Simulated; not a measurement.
# H-type MoSe2 bilayer (3R stacking) in a perpendicular field, part 3 of 3

Aim: how the H-type MoSe2 bilayer (3R stacking) screens a field along its normal, and what the field does to its bands. A positive field points along +c.

Plane-wave DFT, PBE-D3(BJ), built-in PAW.

So far, gap along the path (eV): step 3 (single point, field 0, start network) 1.10; step 5 (field -0.05 V/Å) 1.09; step 6 (field 0.1 V/Å) 1.10; step 7 (field -0.1 V/Å) 1.08; step 8 (field 0.2 V/Å) 1.10.

## 9. Single point, field -0.2 V/Å

File input.yaml:

```yaml
crystal:
  lattice:
    - [3.2822153088, 0.0, 0.0]
    - [-1.6411076544, 2.8424818381, 0.0]
    - [0.0, 0.0, 27.6993678258]
  atoms:
    - { symbol: Se, position: [0.3333333333, 0.6666666667, 0.3249171626] }
    - { symbol: Mo, position: [0.0, 0.0, 0.3853884357] }
    - { symbol: Se, position: [0.3333333333, 0.6666666667, 0.4457297449] }
    - { symbol: Se, position: [0.6666666667, 0.3333333333, 0.554252463] }
    - { symbol: Mo, position: [0.3333333333, 0.6666666667, 0.6146605472] }
    - { symbol: Se, position: [0.6666666667, 0.3333333333, 0.6750828374] }
kpoints:
  mp_grid: { grid: [18, 18, 1] }
  band_path:
    path: [[0, 0, 0], [0.5, 0, 0], [0.33333333, 0.33333333, 0], [0, 0, 0]]
    npoints: 16
hamiltonian:
  xc: pbe
  dispersion: d3bj
scf:
  occupations: { method: fermi_dirac, width: 0.02585 }
  convergence: { dr2_threshold: 1.0e-10 }
efield:
  axis: 3
  dipole_correction: true
  ramp_position: 0.9603
  ramp_width: 0.0794
  amplitude: -0.2
output:
  write_potential: true
  write_density: true
  volumetric_format: npy
```

Command:

```console
> dft run input.yaml --threads 4 --pin off --max-ram 8192MiB --backend cpu --events-out ev --progress --plain --runs-dir out
```

Numbers of over 12 decimals in the logs are rounded to 6 here.

Output:

```text
[...]
Crystal: 6 atoms, lattice volume = 258.425 Å³
Basis set: ecut = 420 eV, 5157 PW (Γ)
Bands: 56, of which v1, the nominal top of the filled ones, is band 46 counted from 1 (45 counted from 0)
Symmetry: 6 space group operations
[...]
k-points: 37 of 324 (time reversal used)
[...]
k-point 0: bands = [... 42 lower, 1.8309, 1.8309, 2.3192, 3.1324, 5.6285, 5.6285, 5.7969, 5.7969, ... 6 higher]
  k-point 1: bands = [... 42 lower, 1.7574, 1.9358, 2.3296, 3.0850, 5.5010, 5.6459, 5.6843, 5.7524, ... 6 higher]
  k-point 2: bands = [... 42 lower, 1.7073, 2.0318, 2.3303, 2.9151, 5.2099, 5.2764, 5.4558, 5.5685, ... 6 higher]
  k-point 36: bands = [... 42 lower, 0.5144, 0.7997, 2.7313, 2.9516, 4.2898, 4.4909, 5.2338, 5.3462, ... 6 higher]
[key lines of the parts left out:]
SCF converged after 16 iterations
Free energy (F): -31794.840761 eV
Fermi energy:    3.646981 eV
Dipole field:    D = -0.078620 V/Å  (p = -0.112281 e·Å, saw-weighted, corrected)
```

Run time: 24 s. Hardware: 4 threads of Intel Xeon Platinum 8259CL at 2.50GHz (Skylake/Cascade Lake), shared host; peak memory 0.99 GiB; 93 s of CPU time.

The dipole is -0.112 e·Å, -0.116 e·Å from its value without field, and the gap 1.062 eV.

## 10. Single point, field 0.3 V/Å

Edit input.yaml of step 9 so:

```diff
@@ -26,5 +26,5 @@
   dipole_correction: true
-  ramp_position: 0.9603
-  ramp_width: 0.0794
-  amplitude: -0.2
+  ramp_position: 0.9577
+  ramp_width: 0.0846
+  amplitude: 0.3
 output:
```

Output:

```text
[...]
Crystal: 6 atoms, lattice volume = 258.425 Å³
Basis set: ecut = 420 eV, 5157 PW (Γ)
Bands: 56, of which v1, the nominal top of the filled ones, is band 46 counted from 1 (45 counted from 0)
Symmetry: 6 space group operations
[...]
k-points: 37 of 324 (time reversal used)
[...]
k-point 0: bands = [... 42 lower, 1.7990, 1.7990, 2.3247, 3.1243, 5.6454, 5.6454, 5.8163, 5.8163, ... 6 higher]
  k-point 1: bands = [... 42 lower, 1.7258, 1.9147, 2.3348, 3.0763, 5.5210, 5.6716, 5.6986, 5.7218, ... 6 higher]
  k-point 2: bands = [... 42 lower, 1.7181, 2.0191, 2.3354, 2.9042, 5.2230, 5.3008, 5.4321, 5.5455, ... 6 higher]
  k-point 36: bands = [... 42 lower, 0.6493, 0.6923, 2.7735, 2.9073, 4.3131, 4.4650, 5.2237, 5.4105, ... 6 higher]
[key lines of the parts left out:]
SCF converged after 16 iterations
Free energy (F): -31794.857098 eV
Fermi energy:    3.653039 eV
Dipole field:    D = 0.124400 V/Å  (p = 0.177662 e·Å, saw-weighted, corrected)
```

Elapsed: 24 s, on 4 threads; peak memory 0.99 GiB.

The dipole is 0.178 e·Å, 0.174 e·Å from its value without field, and the gap 1.090 eV.

## 11. Single point, field -0.3 V/Å

Edit input.yaml of step 10 so:

```diff
@@ -28,3 +28,3 @@
   ramp_width: 0.0846
-  amplitude: 0.3
+  amplitude: -0.3
 output:
```

Output:

```text
[...]
Crystal: 6 atoms, lattice volume = 258.425 Å³
Basis set: ecut = 420 eV, 5157 PW (Γ)
Bands: 56, of which v1, the nominal top of the filled ones, is band 46 counted from 1 (45 counted from 0)
Symmetry: 6 space group operations
[...]
k-points: 37 of 324 (time reversal used)
[...]
k-point 0: bands = [... 42 lower, 1.8645, 1.8645, 2.3174, 3.1380, 5.5948, 5.5948, 5.7828, 5.7828, ... 6 higher]
  k-point 1: bands = [... 42 lower, 1.7909, 1.9497, 2.3332, 3.0908, 5.4635, 5.6188, 5.6550, 5.7362, ... 6 higher]
  k-point 2: bands = [... 42 lower, 1.6897, 2.0253, 2.3424, 2.9222, 5.1637, 5.2533, 5.4960, 5.5523, ... 6 higher]
  k-point 36: bands = [... 42 lower, 0.4774, 0.8303, 2.6939, 2.9849, 4.2525, 4.5238, 5.1963, 5.3617, ... 6 higher]
[key lines of the parts left out:]
SCF converged after 18 iterations
Free energy (F): -31794.854890 eV
Fermi energy:    3.639583 eV
Dipole field:    D = -0.119248 V/Å  (p = -0.170303 e·Å, saw-weighted, corrected)
```

Wall time 25 s (4 threads); peak memory 1 GiB; 98 s of CPU time.

The dipole is -0.170 e·Å, -0.174 e·Å from its value without field, and the gap 1.037 eV.

## 12. Single point, field 0.4 V/Å

Edit input.yaml of step 11 so:

```diff
@@ -26,5 +26,5 @@
   dipole_correction: true
-  ramp_position: 0.9577
-  ramp_width: 0.0846
-  amplitude: -0.3
+  ramp_position: 0.9242
+  ramp_width: 0.1516
+  amplitude: 0.4
 output:
```

Output:

```text
[...]
Crystal: 6 atoms, lattice volume = 258.425 Å³
Basis set: ecut = 420 eV, 5157 PW (Γ)
Bands: 56, of which v1, the nominal top of the filled ones, is band 46 counted from 1 (45 counted from 0)
Symmetry: 6 space group operations
[...]
k-points: 37 of 324 (time reversal used)
[...]
k-point 0: bands = [... 42 lower, 1.8314, 1.8314, 2.3249, 3.1268, 5.6134, 5.6134, 5.8171, 5.8171, ... 6 higher]
  k-point 1: bands = [... 42 lower, 1.7579, 1.9249, 2.3397, 3.0787, 5.4838, 5.6512, 5.6718, 5.7341, ... 6 higher]
  k-point 2: bands = [... 42 lower, 1.7036, 2.0099, 2.3478, 2.9070, 5.1764, 5.2809, 5.4709, 5.5598, ... 6 higher]
  k-point 36: bands = [... 42 lower, 0.6212, 0.7260, 2.7358, 2.9398, 4.2754, 4.4974, 5.1927, 5.4433, ... 6 higher]
[key lines of the parts left out:]
SCF converged after 16 iterations
Free energy (F): -31794.877768 eV
Fermi energy:    3.647152 eV
Dipole field:    D = 0.165064 V/Å  (p = 0.235736 e·Å, saw-weighted, corrected)
```

Wall time 24 s (4 threads); peak memory 1 GiB; 94 s of CPU time.

The dipole is 0.236 e·Å, 0.232 e·Å from its value without field, and the gap 1.074 eV.

## 13. Atoms held, field -0.4 V/Å

Edit input.yaml of step 12 so:

```diff
@@ -28,3 +28,3 @@
   ramp_width: 0.1516
-  amplitude: 0.4
+  amplitude: -0.4
 output:
```

Output:

```text
[...]
Crystal: 6 atoms, lattice volume = 258.425 Å³
Basis set: ecut = 420 eV, 5157 PW (Γ)
Bands: 56, of which v1, the nominal top of the filled ones, is band 46 counted from 1 (45 counted from 0)
Symmetry: 6 space group operations
[...]
k-points: 37 of 324 (time reversal used)
[...]
k-point 0: bands = [... 42 lower, 1.8972, 1.8972, 2.3156, 3.1448, 5.5587, 5.5587, 5.7577, 5.7577, ... 6 higher]
  k-point 1: bands = [... 42 lower, 1.8236, 1.9629, 2.3385, 3.0977, 5.4239, 5.5848, 5.6218, 5.7003, ... 6 higher]
  k-point 2: bands = [... 42 lower, 1.6680, 2.0159, 2.3576, 2.9306, 5.1156, 5.2272, 5.5191, 5.5350, ... 6 higher]
  k-point 36: bands = [... 42 lower, 0.4400, 0.8607, 2.6558, 3.0172, 4.2146, 4.5557, 5.1583, 5.3732, ... 6 higher]
[key lines of the parts left out:]
SCF converged after 16 iterations
Free energy (F): -31794.874823 eV
Fermi energy:    3.630730 eV
Dipole field:    D = -0.159906 V/Å  (p = -0.228369 e·Å, saw-weighted, corrected)
```

Wall time 24 s (4 threads); peak memory 0.97 GiB; 94 s of CPU time.

The dipole is -0.228 e·Å, -0.232 e·Å from its value without field, and the gap 1.006 eV.

## 14. Response, atoms held

This step: plane-wave DFT, PBE-D3(BJ), built-in PAW; response to a field along the normal, atoms held.

The dipoles give the slope, and the difference of two potentials shows where the field is screened.

Numbers from this step:

```yaml
equivalent_conductor_thickness_p_eps_0ae: 11.24 Å
distance_between_the_outer_atoms: 9.699 Å
```

Dipole of the cell against applied field:

```csv
applied field (V/Å),dipole of the cell (e·Å)
-0.400,-0.228
-0.300,-0.170
-0.200,-0.112
-0.100,-0.0543
-0.050,-0.0253
0.000,0.00368
0.050,0.0327
0.100,0.0617
0.200,0.120
0.300,0.178
0.400,0.236
```

Local field over the applied field, running mean. From the potentials at -0.05 and 0.05 V/Å; running mean over 2.8 Å. The local field over applied field by z:

| z (Å) | local field over applied field |
| --- | --- |
| 4.5 | 0.998 |
| 5.0 | 0.993 |
| 5.5 | 0.982 |
| 6.0 | 0.952 |
| 6.5 | 0.884 |
| 7.0 | 0.765 |
| 7.5 | 0.613 |
| 8.0 | 0.450 |
| 8.5 | 0.291 |
| 9.0 | 0.162 |
| 9.5 | 0.0814 |
| 10.0 | 0.0463 |
| 10.5 | 0.0309 |
| 11.0 | 0.0329 |
| 11.5 | 0.0486 |
| 12.0 | 0.0771 |
| 12.5 | 0.127 |
| 13.0 | 0.178 |
| 13.5 | 0.207 |
| 14.0 | 0.211 |
| 14.5 | 0.191 |
| 15.0 | 0.147 |
| 15.5 | 0.0931 |
| 16.0 | 0.0559 |
| 16.5 | 0.0375 |
| 17.0 | 0.0294 |
| 17.5 | 0.0385 |
| 18.0 | 0.0635 |
| 18.5 | 0.123 |
| 19.0 | 0.235 |
| 19.5 | 0.385 |
| 20.0 | 0.549 |
| 20.5 | 0.706 |
| 21.0 | 0.842 |
| 21.5 | 0.931 |
| 22.0 | 0.973 |
| 22.5 | 0.990 |
| 23.0 | 0.997 |
| 23.5 | 0.999 |

Electrons, planar mean, per unit field. Induced electron density against z:

| z (Å) | induced electron density (e/Å³ per V/Å) |
| --- | --- |
| 5 | 2.3e-5 |
| 6 | 1.9e-4 |
| 7 | 0.00127 |
| 8 | 0.00349 |
| 9 | 8.1e-4 |
| 10 | -5.6e-4 |
| 11 | 2.4e-4 |
| 12 | -4.9e-4 |
| 13 | -0.00136 |
| 14 | 6.3e-4 |
| 15 | 8.4e-4 |
| 16 | 7.1e-5 |
| 17 | -1.7e-4 |
| 18 | 4.7e-5 |
| 19 | -0.00102 |
| 20 | -0.00323 |
| 21 | -7.5e-4 |
| 22 | -1.0e-4 |
| 23 | -1.2e-5 |

The smaller of the gaps on the path and on the k-mesh, counted as 0 under 0.03 eV. Gap against applied field:

| applied field (V/Å) | gap (eV) |
| --- | --- |
| -0.400 | 1.01 |
| -0.300 | 1.04 |
| -0.200 | 1.06 |
| -0.100 | 1.08 |
| -0.050 | 1.09 |
| 0.000 | 1.10 |
| 0.050 | 1.10 |
| 0.100 | 1.10 |
| 0.200 | 1.10 |
| 0.300 | 1.09 |
| 0.400 | 1.07 |

By hand: between -0.05 and 0.05 V/Å the dipole changes by 0.05797 e·Å, a slope of 0.5797 e·Å²/V. A perfect conductor of thickness t has p = ε₀AEt, so t = 180.95 × 0.5797 / 9.330 = 11.24 Å (e/ε₀ = 180.95 V·Å, A in Å²).

The induced dipole is that of a conductor 11.24 Å thick.

## 15. Summary of results

| Quantity | Value |
| --- | --- |
| gap without field | 1.10 eV |
| ionisation energy, upper face | 4.97 eV |
| electron affinity, upper face | 3.87 eV |
| step between the vacuum levels | -0.0713 eV |
| equivalent conductor thickness, atoms held | 11.2 Å |

**Reading.** The induced dipole equals that of a perfect conductor 11.24 Å thick, while the outer atoms lie 9.70 Å apart; an out-of-plane ε follows only once a thickness t is chosen, by 1 − 1/ε = 11.24 Å / t. The two faces differ: the vacuum level above lies 0.07 eV lower than the one below. The gap goes from 1.10 eV to 1.01 eV at -0.4 V/Å. Semilocal functionals give gaps that are too small, and excitons are not included. Spin-orbit coupling is left out, which matters for the bands of elements this heavy.

[Logs are printed without paths, hosts, clocks, repeated set-up lines and the standing remarks that a program may print on its own settings, such as how far it seeks lower states.]

[Hosts, paths, dates, database ids (printed as entryN), source tags and the programs' standing remarks are cut or masked in the printed files.]

[Maps of the electrostatic potential energy from the program leave out the sawtooth potential of an applied field or a dipole correction, so their vacuum need not be flat; planar profiles and work functions include it.]
